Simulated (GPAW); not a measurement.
**Sc K ELNES/XANES of ScB2 (P6/mmm) from DFT**

What does one-electron theory with a core hole give for the Sc K edge of ScB2 (P6/mmm)?

Method: X-ray absorption from dipole matrix elements to empty bands, plane-wave PAW LDA, in GPAW 26.7.0.

Report form: the programs' logs are mostly left out.

## 1. Starting point

It takes space group P6/mmm (No. 191, hexagonal). The conventional cell has a = 3.150 Å, b = 3.150 Å, c = 3.520 Å, α = 90.00°, β = 90.00°, γ = 120.00°. Nearest to Sc lie 12 B at 2.53 Å. Nearest to B lie 3 B at 1.82 Å and 6 Sc at 2.53 Å. Farther neighbours are not listed.

## 2. Ground state of the crystal

The ground state comes first: it tells whether the system has a gap, which decides how the excited electron is treated.

File scf.py:

```python
import numpy as np
from ase import Atoms
from ase.parallel import parprint, paropen
from gpaw import GPAW, PW, FermiDirac, Mixer, MixerDif, setup_paths
from gpaw.test import gen
setup_paths.insert(0, '.')
gen('Sc', name='nch1s', xcname='LDA', corehole=(1, 0, 0), write_xml=True)
from gpaw.mpi import world
world.barrier()

atoms = Atoms('ScB2',
    cell=[[3.15, 0, 0],
     [-1.575, 2.72798002, 0],
     [0, 0, 3.52]],
    scaled_positions=[[0, 0, 0],
     [0.66666667, 0.33333333, 0.5],
     [0.33333333, 0.66666667, 0.5]],
    pbc=True)
atoms.calc = calc = GPAW(legacy_gpaw=True, mode=PW(430, force_complex_dtype=True), xc='LDA', setups={0: 'nch1s'},
    kpts={'size': (9, 9, 7), 'gamma': True}, occupations=FermiDirac(0.05),
    charge=0, mixer=Mixer(0.1, 5, 50), maxiter=150,
    convergence={'density': 0.0001, 'eigenstates': 1e-6}, txt='scf.txt')
energy = atoms.get_potential_energy() + calc.get_reference_energy()
ef = calc.get_fermi_level()
out = dict(energy=energy, fermi=ef, forces=atoms.get_forces().tolist())
parprint(f'all-electron energy {energy:.4f} eV, Fermi level {ef:.4f} eV')
ev = np.array([[calc.get_eigenvalues(k, s) for k in range(len(calc.get_ibz_k_points()))] for s in range(calc.get_number_of_spins())])
out['homo'], out['lumo'], out['counts'] = ev[ev < ef].max(), ev[ev > ef].min(), sorted(set((ev < ef).sum((0, 2)).tolist()))
out['filled'] = (ev[:, 0] < ef).sum(1).tolist()
import json
with paropen('out.json', 'w') as f:
    json.dump(out, f)
```

The run is started by

```console
$ OMP_NUM_THREADS=1 mpirun -n 4 gpaw python scf.py
```

Run time: 9.2 s. Hardware: 4 MPI ranks of Intel Xeon 6975P-C (Granite Rapids), shared host; peak memory 0.14 GiB.

The mesh shows no gap, so the system is treated as a metal and the core electron is put at the Fermi level (neutral cell).

## 3. Spectrum without a core hole, Sc atom 1

Without a hole the spectrum is the empty density of states of the right symmetry on the absorber, weighted by matrix elements. It needs only the small cell and serves as the baseline. The data set with a hole of occupation 0 only carries the core orbital.

The absorber has 12 B at 2.53 Å (12-fold, site symmetry 6/mmm).

File xas.py:

```python
import numpy as np
from ase import Atoms
from ase.parallel import parprint, paropen
from gpaw import GPAW, PW, FermiDirac, Mixer, MixerDif, setup_paths
from gpaw.test import gen
setup_paths.insert(0, '.')
gen('Sc', name='nch1s', xcname='LDA', corehole=(1, 0, 0), write_xml=True)
from gpaw.mpi import world
world.barrier()

atoms = Atoms('ScB2',
    cell=[[3.15, 0, 0],
     [-1.575, 2.72798002, 0],
     [0, 0, 3.52]],
    scaled_positions=[[0, 0, 0],
     [0.66666667, 0.33333333, 0.5],
     [0.33333333, 0.66666667, 0.5]],
    pbc=True)
atoms.calc = calc = GPAW(legacy_gpaw=True, mode=PW(430, force_complex_dtype=True), xc='LDA', setups={0: 'nch1s'},
    kpts={'size': (12, 12, 10), 'gamma': True}, occupations=FermiDirac(0.1),
    charge=0, mixer=Mixer(0.1, 5, 50), maxiter=150,
    convergence={'density': 0.0001, 'eigenstates': 1e-6}, txt='scf.txt')
energy = atoms.get_potential_energy() + calc.get_reference_energy()
ef = calc.get_fermi_level()
out = dict(energy=energy, fermi=ef, forces=atoms.get_forces().tolist())
parprint(f'all-electron energy {energy:.4f} eV, Fermi level {ef:.4f} eV')
ev = np.array([[calc.get_eigenvalues(k, s) for k in range(len(calc.get_ibz_k_points()))] for s in range(calc.get_number_of_spins())])
out['homo'], out['lumo'], out['counts'] = ev[ev < ef].max(), ev[ev > ef].min(), sorted(set((ev < ef).sum((0, 2)).tolist()))
out['filled'] = (ev[:, 0] < ef).sum(1).tolist()

from ase.units import Ha
from gpaw.xas import dipole_matrix_elements
nb = int(calc.get_number_of_electrons() / 2) + 26
top = nb
nscf = calc.fixed_density(kpts={'size': (9, 9, 7), 'gamma': True},
    convergence={'eigenstates': 1.0}, txt='nscf.txt')
nscf.diagonalize_full_hamiltonian(nbands=nb)
cell = atoms.cell.array
ops = [cell.T @ U.T @ np.linalg.inv(cell.T) for U in nscf.wfs.kd.symmetry.op_scc]
E = np.arange(-25, 34, 0.1)
fwhm = np.interp(E, [4, 25], [0.9, 3.5])
Y, X, zero, highest = 0, 0, 1e9, 1e9
for spin in range(nscf.get_number_of_spins()):
    wfs = nscf.wfs
    mine = wfs.bd.get_slice()  # this rank's bands
    A = dipole_matrix_elements(wfs.setups[0])
    eps = np.zeros((wfs.kd.nibzkpts, nb))
    d = np.zeros((3, A.shape[1], wfs.kd.nibzkpts, nb), complex)
    for kpt in wfs.kpt_u:
        if kpt.s == spin and 0 in kpt.P_ani:
            eps[kpt.k, mine] = kpt.eps_n * Ha
            d[:, :, kpt.k, mine] = (kpt.weight * wfs.nspins / 2) ** 0.5 * np.inner(A, kpt.P_ani[0])
    world.sum(eps)
    world.sum(d)
    T = np.einsum('amkn,bmkn->abkn', d, d.conj()).real
    T = sum(np.einsum('ai,ijkn,bj->abkn', R, T, R) for R in ops) / len(ops)
    empty = eps > ef
    zero, highest = min(zero, eps[empty].min()), min(highest, eps[:, top - 1].min())
    lines = [(eps, T, empty)] if spin == 0 else lines + [(eps, T, empty)]
for eps, T, empty in lines:
    f = np.einsum('aakn->akn', T).reshape(3, -1)
    x = eps.ravel() - zero
    w = np.interp(x, E, fwhm) / 2.35482
    g = np.exp(-0.5 * ((E[:, None] - x) / w) ** 2) / (w * (2 * np.pi) ** 0.5)
    Y = Y + (f * empty.ravel()) @ g.T
    X = X + (f * ~empty.ravel()) @ g.T
out.update(E=E.round(2).tolist(), xas=Y.tolist(), xes=X.tolist(), zero=zero, valid=highest - zero, nk=len(eps), nb=nb)
for i in range(0, len(E), 10):
    parprint(f'{E[i]:7.2f}', *(f'{v:10.3e}' for v in Y[:, i]))
import json
with paropen('out.json', 'w') as f:
    json.dump(out, f)
```

The run is started by

```console
$ OMP_NUM_THREADS=1 mpirun -n 4 gpaw python xas.py
```

It took 22 s on 4 MPI ranks; peak memory 0.23 GiB; 87 s of CPU time.

The Sc K spectrum, Sc atom 1, no core hole (energy from the lowest empty level; intensity scaled to a mean of 1 over the first 20 eV; polarised curves are means over the symmetry-equivalent atoms):

| E (eV) | isotropic | ε ⊥ c | ε ∥ c |
| --- | --- | --- | --- |
| -2.0 | 0.00 | 0.00 | 0.00 |
| -1.5 | 0.00 | 0.00 | 0.00 |
| -1.0 | 0.00 | 0.00 | 0.00 |
| -0.5 | 0.01 | 0.01 | 0.01 |
| 0.0 | 0.04 | 0.05 | 0.03 |
| 0.5 | 0.08 | 0.08 | 0.06 |
| 1.0 | 0.04 | 0.05 | 0.03 |
| 1.5 | 0.03 | 0.03 | 0.03 |
| 2.0 | 0.05 | 0.05 | 0.07 |
| 2.5 | 0.10 | 0.10 | 0.12 |
| 3.0 | 0.16 | 0.15 | 0.19 |
| 3.5 | 0.19 | 0.17 | 0.23 |
| 4.0 | 0.22 | 0.18 | 0.31 |
| 4.5 | 0.26 | 0.16 | 0.46 |
| 5.0 | 0.28 | 0.14 | 0.56 |
| 5.5 | 0.25 | 0.15 | 0.47 |
| 6.0 | 0.27 | 0.24 | 0.34 |
| 6.5 | 0.41 | 0.43 | 0.37 |
| 7.0 | 0.54 | 0.60 | 0.42 |
| 7.5 | 0.58 | 0.61 | 0.52 |
| 8.0 | 0.60 | 0.55 | 0.71 |
| 8.5 | 0.65 | 0.57 | 0.81 |
| 9.0 | 0.75 | 0.76 | 0.72 |
| 9.5 | 0.89 | 1.05 | 0.56 |
| 10.0 | 0.95 | 1.21 | 0.45 |
| 10.5 | 0.89 | 1.13 | 0.41 |
| 11.0 | 0.83 | 1.01 | 0.47 |
| 11.5 | 0.86 | 1.00 | 0.60 |
| 12.0 | 0.98 | 1.08 | 0.79 |
| 12.5 | 1.16 | 1.24 | 1.01 |
| 13.0 | 1.41 | 1.51 | 1.22 |
| 13.5 | 1.71 | 1.87 | 1.39 |
| 14.0 | 1.96 | 2.18 | 1.54 |
| 14.5 | 2.13 | 2.34 | 1.70 |
| 15.0 | 2.25 | 2.42 | 1.91 |
| 15.5 | 2.37 | 2.48 | 2.15 |
| 16.0 | 2.46 | 2.51 | 2.36 |
| 16.5 | 2.48 | 2.46 | 2.52 |
| 17.0 | 2.38 | 2.26 | 2.61 |
| 17.5 | 2.17 | 1.94 | 2.62 |
| 18.0 | 1.88 | 1.55 | 2.56 |
| 18.5 | 1.59 | 1.17 | 2.42 |
| 19.0 | 1.34 | 0.88 | 2.26 |
| 19.5 | 1.17 | 0.69 | 2.12 |
| 20.0 | 1.10 | 0.63 | 2.04 |
| 20.5 | 1.11 | 0.66 | 2.01 |
| 21.0 | 1.18 | 0.75 | 2.02 |
| 21.5 | 1.27 | 0.89 | 2.04 |
| 22.0 | 1.37 | 1.04 | 2.03 |
| 22.5 | 1.44 | 1.19 | 1.96 |
| 23.0 | 1.48 | 1.31 | 1.82 |
| 23.5 | 1.48 | 1.41 | 1.63 |
| 24.0 | 1.46 | 1.48 | 1.43 |
| 24.5 | 1.43 | 1.53 | 1.23 |
| 25.0 | 1.40 | 1.56 | 1.07 |
| 25.5 | 1.36 | 1.57 | 0.95 |
| 26.0 | 1.33 | 1.56 | 0.86 |
| 26.5 | 1.30 | 1.54 | 0.82 |
| 27.0 | 1.27 | 1.50 | 0.80 |
| 27.5 | 1.24 | 1.46 | 0.79 |
| 28.0 | 1.21 | 1.42 | 0.80 |
| 28.5 | 1.19 | 1.37 | 0.82 |
| 29.0 | 1.17 | 1.33 | 0.85 |
| 29.5 | 1.16 | 1.30 | 0.89 |
| 30.0 | 1.17 | 1.28 | 0.94 |
| 30.5 | 1.20 | 1.30 | 0.99 |
| 31.0 | 1.26 | 1.38 | 1.04 |
| 31.5 | 1.36 | 1.50 | 1.07 |
| 32.0 | 1.48 | 1.68 | 1.10 |

Main maxima below 30 eV (height): 10.0 eV (0.95), 16.3 eV (2.48) and 23.3 eV (1.49). A K edge sees empty p states. The first eV above the zero hold little dipole weight, as the lowest empty bands are of d character; the main edge, of 4p character, rises through 0.6 near 8 eV above the zero.

The same matrix elements for filled bands give the Sc K emission of Sc atom 1 (ground-state approximation; energy from the lowest empty level, largest value 1):

| E (eV) | emission |
| --- | --- |
| -24.00 | 0.00 |
| -23.25 | 0.00 |
| -22.50 | 0.00 |
| -21.75 | 0.00 |
| -21.00 | 0.00 |
| -20.25 | 0.00 |
| -19.50 | 0.00 |
| -18.75 | 0.00 |
| -18.00 | 0.00 |
| -17.25 | 0.00 |
| -16.50 | 0.00 |
| -15.75 | 0.00 |
| -15.00 | 0.00 |
| -14.25 | 0.00 |
| -13.50 | 0.00 |
| -12.75 | 0.00 |
| -12.00 | 0.00 |
| -11.25 | 0.03 |
| -10.50 | 0.16 |
| -9.75 | 0.34 |
| -9.00 | 0.34 |
| -8.25 | 0.26 |
| -7.50 | 0.19 |
| -6.75 | 0.18 |
| -6.00 | 0.23 |
| -5.25 | 0.17 |
| -4.50 | 0.28 |
| -3.75 | 0.37 |
| -3.00 | 0.59 |
| -2.25 | 0.95 |
| -1.50 | 0.76 |
| -0.75 | 0.26 |
| 0.00 | 0.08 |
| 0.75 | 0.00 |
| 1.50 | 0.00 |
| 2.25 | 0.00 |
| 3.00 | 0.00 |

Emission maxima: -9.4 eV (0.35), -6.2 eV (0.25) and -2.0 eV (1.00).

## 4. Reference energy of the supercell

The photon energy needs a difference of total energies, so the cell and mesh of the coming hole run are first run without a hole.

Changes to scf.py since step 2:

```diff
@@ -10,12 +10,27 @@
 
-atoms = Atoms('ScB2',
-    cell=[[3.15, 0, 0],
-     [-1.575, 2.72798002, 0],
-     [0, 0, 3.52]],
+atoms = Atoms('Sc6B12',
+    cell=[[0, 5.45596004, 0],
+     [-4.725, 2.72798002, 0],
+     [0, 0, 7.04]],
     scaled_positions=[[0, 0, 0],
-     [0.66666667, 0.33333333, 0.5],
-     [0.33333333, 0.66666667, 0.5]],
+     [0, 0, 0.5],
+     [0.33333333, 0.33333333, 0],
+     [0.33333333, 0.33333333, 0.5],
+     [0.66666667, 0.66666667, 0],
+     [0.66666667, 0.66666667, 0.5],
+     [0.33333333, 0.66666667, 0.25],
+     [0.33333333, 0.66666667, 0.75],
+     [0.66666667, 0, 0.25],
+     [0.66666667, 0, 0.75],
+     [0, 0.33333333, 0.25],
+     [0, 0.33333333, 0.75],
+     [0.33333333, 0, 0.25],
+     [0.33333333, 0, 0.75],
+     [0.66666667, 0.33333333, 0.25],
+     [0.66666667, 0.33333333, 0.75],
+     [0, 0.66666667, 0.25],
+     [0, 0.66666667, 0.75]],
     pbc=True)
 atoms.calc = calc = GPAW(legacy_gpaw=True, mode=PW(430, force_complex_dtype=True), xc='LDA', setups={0: 'nch1s'},
-    kpts={'size': (9, 9, 7), 'gamma': True}, occupations=FermiDirac(0.05),
+    kpts={'size': (5, 5, 4), 'gamma': True}, occupations=FermiDirac(0.1),
     charge=0, mixer=Mixer(0.1, 5, 50), maxiter=150,
```

The run is started by

```console
$ OMP_NUM_THREADS=1 mpirun -n 4 gpaw python scf.py
```

Wall time 74 s (4 MPI ranks); peak memory 0.33 GiB; 4.9 min of CPU time.

Reference energy: -132538.130 eV with the cores included.

## 5. Spectrum with XCH, Sc atom 1

The holes are 5.5 Å apart. In GPAW the data set carries the hole's charge, so charge=0 means a charged cell and charge=-1 a neutral one. The excited electron is kept in the cell, where it fills the lowest empty states and screens the hole. After the field has converged, empty bands are computed with the density fixed and the dipole matrix elements are summed.

Changes to xas.py since step 3:

```diff
@@ -6,3 +6,3 @@
 setup_paths.insert(0, '.')
-gen('Sc', name='nch1s', xcname='LDA', corehole=(1, 0, 0), write_xml=True)
+gen('Sc', name='fch1s', xcname='LDA', corehole=(1, 0, 1), write_xml=True)
 from gpaw.mpi import world
@@ -10,13 +10,28 @@
 
-atoms = Atoms('ScB2',
-    cell=[[3.15, 0, 0],
-     [-1.575, 2.72798002, 0],
-     [0, 0, 3.52]],
+atoms = Atoms('Sc6B12',
+    cell=[[0, 5.45596004, 0],
+     [-4.725, 2.72798002, 0],
+     [0, 0, 7.04]],
     scaled_positions=[[0, 0, 0],
-     [0.66666667, 0.33333333, 0.5],
-     [0.33333333, 0.66666667, 0.5]],
+     [0, 0, 0.5],
+     [0.33333333, 0.33333333, 0],
+     [0.33333333, 0.33333333, 0.5],
+     [0.66666667, 0.66666667, 0],
+     [0.66666667, 0.66666667, 0.5],
+     [0.33333333, 0.66666667, 0.25],
+     [0.33333333, 0.66666667, 0.75],
+     [0.66666667, 0, 0.25],
+     [0.66666667, 0, 0.75],
+     [0, 0.33333333, 0.25],
+     [0, 0.33333333, 0.75],
+     [0.33333333, 0, 0.25],
+     [0.33333333, 0, 0.75],
+     [0.66666667, 0.33333333, 0.25],
+     [0.66666667, 0.33333333, 0.75],
+     [0, 0.66666667, 0.25],
+     [0, 0.66666667, 0.75]],
     pbc=True)
-atoms.calc = calc = GPAW(legacy_gpaw=True, mode=PW(430, force_complex_dtype=True), xc='LDA', setups={0: 'nch1s'},
-    kpts={'size': (12, 12, 10), 'gamma': True}, occupations=FermiDirac(0.1),
-    charge=0, mixer=Mixer(0.1, 5, 50), maxiter=150,
+atoms.calc = calc = GPAW(legacy_gpaw=True, mode=PW(430, force_complex_dtype=True), xc='LDA', setups={0: 'fch1s'},
+    kpts={'size': (5, 5, 4), 'gamma': True}, occupations=FermiDirac(0.1),
+    charge=-1, mixer=Mixer(0.1, 5, 50), maxiter=150,
     convergence={'density': 0.0001, 'eigenstates': 1e-6}, txt='scf.txt')
@@ -32,10 +47,9 @@
 from gpaw.xas import dipole_matrix_elements
-nb = int(calc.get_number_of_electrons() / 2) + 26
-top = nb
-nscf = calc.fixed_density(kpts={'size': (9, 9, 7), 'gamma': True},
-    convergence={'eigenstates': 1.0}, txt='nscf.txt')
-nscf.diagonalize_full_hamiltonian(nbands=nb)
+nb = int(calc.get_number_of_electrons() / 2) + 141
+top, nb = nb, nb + 8 + nb // 12
+nscf = calc.fixed_density(kpts={'size': (6, 6, 4), 'gamma': True}, nbands=nb,
+    convergence={'bands': top, 'eigenstates': 5e-3}, maxiter=60, txt='nscf.txt')
 cell = atoms.cell.array
 ops = [cell.T @ U.T @ np.linalg.inv(cell.T) for U in nscf.wfs.kd.symmetry.op_scc]
-E = np.arange(-25, 34, 0.1)
+E = np.arange(-6, 34, 0.1)
 fwhm = np.interp(E, [4, 25], [0.9, 3.5])
```

The run is started by

```console
$ OMP_NUM_THREADS=1 mpirun -n 4 gpaw python xas.py
```

Run time: 4 min. Hardware: 4 MPI ranks; peak memory 0.58 GiB; 16 min of CPU time.

The Sc K spectrum, Sc atom 1, excited-electron core hole (neutral cell) (energy from the lowest empty level; intensity scaled to a mean of 1 over the first 20 eV; polarised curves are means over the symmetry-equivalent atoms):

| E (eV) | isotropic | ε ⊥ c | ε ∥ c |
| --- | --- | --- | --- |
| -2.0 | 0.00 | 0.00 | 0.00 |
| -1.4 | 0.00 | 0.00 | 0.00 |
| -0.8 | 0.00 | 0.00 | 0.00 |
| -0.2 | 0.04 | 0.05 | 0.03 |
| 0.4 | 0.07 | 0.09 | 0.05 |
| 1.0 | 0.04 | 0.05 | 0.02 |
| 1.6 | 0.05 | 0.04 | 0.05 |
| 2.2 | 0.08 | 0.06 | 0.10 |
| 2.8 | 0.11 | 0.10 | 0.12 |
| 3.4 | 0.14 | 0.14 | 0.14 |
| 4.0 | 0.24 | 0.21 | 0.31 |
| 4.6 | 0.31 | 0.17 | 0.57 |
| 5.2 | 0.27 | 0.11 | 0.59 |
| 5.8 | 0.28 | 0.21 | 0.44 |
| 6.4 | 0.43 | 0.47 | 0.36 |
| 7.0 | 0.57 | 0.64 | 0.42 |
| 7.6 | 0.60 | 0.59 | 0.61 |
| 8.2 | 0.67 | 0.60 | 0.81 |
| 8.8 | 0.83 | 0.86 | 0.76 |
| 9.4 | 1.01 | 1.21 | 0.60 |
| 10.0 | 1.05 | 1.32 | 0.51 |
| 10.6 | 1.00 | 1.22 | 0.55 |
| 11.2 | 0.98 | 1.12 | 0.70 |
| 11.8 | 1.07 | 1.13 | 0.94 |
| 12.4 | 1.33 | 1.38 | 1.23 |
| 13.0 | 1.74 | 1.85 | 1.51 |
| 13.6 | 2.07 | 2.24 | 1.72 |
| 14.2 | 2.22 | 2.37 | 1.91 |
| 14.8 | 2.29 | 2.35 | 2.16 |
| 15.4 | 2.35 | 2.31 | 2.44 |
| 16.0 | 2.38 | 2.25 | 2.64 |
| 16.6 | 2.26 | 2.05 | 2.67 |
| 17.2 | 1.96 | 1.68 | 2.52 |
| 17.8 | 1.58 | 1.25 | 2.24 |
| 18.4 | 1.23 | 0.88 | 1.94 |
| 19.0 | 1.00 | 0.64 | 1.73 |
| 19.6 | 0.91 | 0.54 | 1.64 |
| 20.2 | 0.92 | 0.56 | 1.65 |
| 20.8 | 1.00 | 0.67 | 1.68 |
| 21.4 | 1.10 | 0.82 | 1.66 |
| 22.0 | 1.19 | 0.98 | 1.59 |
| 22.6 | 1.24 | 1.13 | 1.46 |
| 23.2 | 1.26 | 1.25 | 1.29 |
| 23.8 | 1.25 | 1.33 | 1.10 |
| 24.4 | 1.22 | 1.37 | 0.92 |
| 25.0 | 1.18 | 1.38 | 0.78 |
| 25.6 | 1.15 | 1.37 | 0.69 |
| 26.2 | 1.11 | 1.34 | 0.65 |
| 26.8 | 1.08 | 1.30 | 0.64 |
| 27.4 | 1.05 | 1.25 | 0.65 |
| 28.0 | 1.02 | 1.19 | 0.67 |
| 28.6 | 1.00 | 1.14 | 0.70 |
| 29.2 | 0.98 | 1.10 | 0.75 |
| 29.8 | 0.98 | 1.08 | 0.79 |
| 30.4 | 1.02 | 1.11 | 0.83 |
| 31.0 | 1.08 | 1.19 | 0.87 |
| 31.6 | 1.18 | 1.32 | 0.89 |

Main maxima below 30 eV (height): 9.9 eV (1.05), 15.9 eV (2.38) and 23.3 eV (1.26). 

The total-energy difference is 4492.58 eV. One term is added: -21.68 eV, since the hole is spin-paired here and a spin-polarised one costs that much less in the free atom (computed apart). The photon energy is then 4470.90 eV. The tabulated edge of the element is 4492 eV. The functional leaves an error in such absolute values: in the free atom LDA prices this hole 12.5 eV below PBE (computed apart), and PBE is itself good to a few eV.

(Part 1 of 2 ends here.)

[Logs are printed without paths, hosts, clocks, repeated set-up lines and the standing remarks that a program may print on its own settings, such as how far it seeks lower states.]

[Hosts, paths, dates, database ids (printed as entryN), source tags and the programs' standing remarks are cut or masked in the printed files.]

[Lists of maxima count a maximum above −3 eV only where it reaches 4 % of the highest in the window and stands out from its surroundings by 2 % of it (1.5 % where it reaches 55 %); shoulders and weaker maxima are passed over, and of the rest the first, up to two pre-edge ones and the few strongest are named.]
